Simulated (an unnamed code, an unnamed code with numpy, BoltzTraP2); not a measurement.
## LiAgH2 (invented, CuAu-ordered zincblende type): |S| of electrons against n = N_ionised, fitted and tested on a withheld row

System: LiAgH2 (invented, CuAu-ordered zincblende type), 1 Li, 1 Ag and 2 H in the cell, space group P-4m2. Cell as run: a = 3.004, b = 3.004, c = 4.266 Å, angles 90.0, 90.0, 90.0°, 4 atoms. From the study “LiAgH2 (invented, CuAu-ordered zincblende type): polar coupling, polarons and model mobilities”.

Method: DFT LDA, scalar-relativistic, plane waves, PAW (unnamed code). Settings shared by all rows: cutoff 420 eV. The relaxation-time mobilities include in-scattering, computed again from the inputs after a first pass without it. The continuum model cannot tell whether a carrier traps itself on a few atoms, as holes do in many halides and oxides. Two models stand side by side: the polaron model dresses the carrier and counts polar modes alone, while the relaxation-time model keeps the bare mass and adds acoustic and impurity scattering, so their mobilities need not agree. Hellwarth's formula also reads low where kT is well under the phonon energy, by about 3kT/2ħω. These are closed-form models on parabolic, isotropic bands, good for trends.

Parabolic valleys; elastic rates added, polar scattering with in-scattering (Rode's ladder).

Computed values, one withheld:

```tsv
n = N_ionised (cm⁻³)	|S| of electrons (μV/K)
1.000e15	1007
1.000e16	?
1.000e17	640
1.000e18	466
1.000e19	272
1.000e20	101
```

**Question.** What |S| of electrons should the row at n = N_ionised = 1.000e16 cm⁻³ hold? Fit a suitable law to the other rows.

**Law.** For a non-degenerate semiconductor the Seebeck coefficient moves by (k/e) ln 10 = 198 μV/K for each decade of carriers, a straight line in log10 n. Only rows with |S| over 200 μV/K (a picked bound, near the onset of degeneracy) and past any maximum of |S| are used. In symbols, S = c0 + c1 log10 n, with |S| of electrons in μV/K.

**Fit.** Least squares on 4 rows: the means are 17.25 for log10 n and 596.25 for the value; the sums about the means are Sxx = 8.75 and Sxy = -1600.25. So c1 = Sxy/Sxx = -182.89 and c0 = 596.25 − c1 × 17.25 = 3751.03.

```tsv
n = N_ionised (cm⁻³)	log10 n	computed	fit	computed − fit
1.000e15	15	1007	1007.7	-0.7
1.000e17	17	640	641.9	-1.9
1.000e18	18	466	459.0	7.0
1.000e19	19	272	276.1	-4.1
```

The slope is -183 μV/K a decade, 92 % of the non-degenerate 198.

**Prediction.** At n = N_ionised = 1.000e16 cm⁻³, log10 n = 16, so the law predicts 824.8 μV/K. The computed value is 817 μV/K, 7.8 below the prediction (0.9 % of it). The row lies between fitted rows, so this is an interpolation. The miss is 1.9 times the rms residual of the fit, 4.2.

Measured cost of this study's runs, whether or not they are used above (LDA, LiAgH2, 4 atoms), all on 2 threads of Arm Neoverse V2, shared host:

| program | run | k-mesh | cutoff | dense mesh | runs | wall time |
| --- | --- | --- | --- | --- | --- | --- |
| unnamed code | SCF | 6×6×4 | 420 eV | – | 1 | 0.99 s |
| unnamed code | cell relaxation | 10×10×6 | 420 eV | – | 3 | 4.7 to 17 s each |
| unnamed code | SCF, dense-mesh levels and bands, from a saved state | 10×10×6 | 420 eV | 18×18×14 | 1 | 13 s |
| unnamed code | SCF and states at listed k-points, from a saved state | 10×10×6 | 420 eV | – | 3 | 3.1 to 5.8 s each |
| BoltzTraP2 | BoltzTraP2 interpolation and integration | – | – | 18×18×14 | 1 | 4.3 s |
| unnamed code | relaxation of atoms and states at listed k-points | 8×8×6 | 420 eV | – | 6 | 4 to 8.9 s each |
| unnamed code | DFPT phonons | 10×10×6 | 420 eV | – | 1 | 76 s |

[Launcher and loader lines and one remark on files are left out of these logs.]

[Logs are printed without paths, hosts, clocks, repeated set-up lines and the standing remarks that a program may print on its own settings, such as how far it seeks lower states.]

[Hosts, paths, dates, database ids (printed as entryN), source tags and the programs' standing remarks are cut or masked in the printed files.]
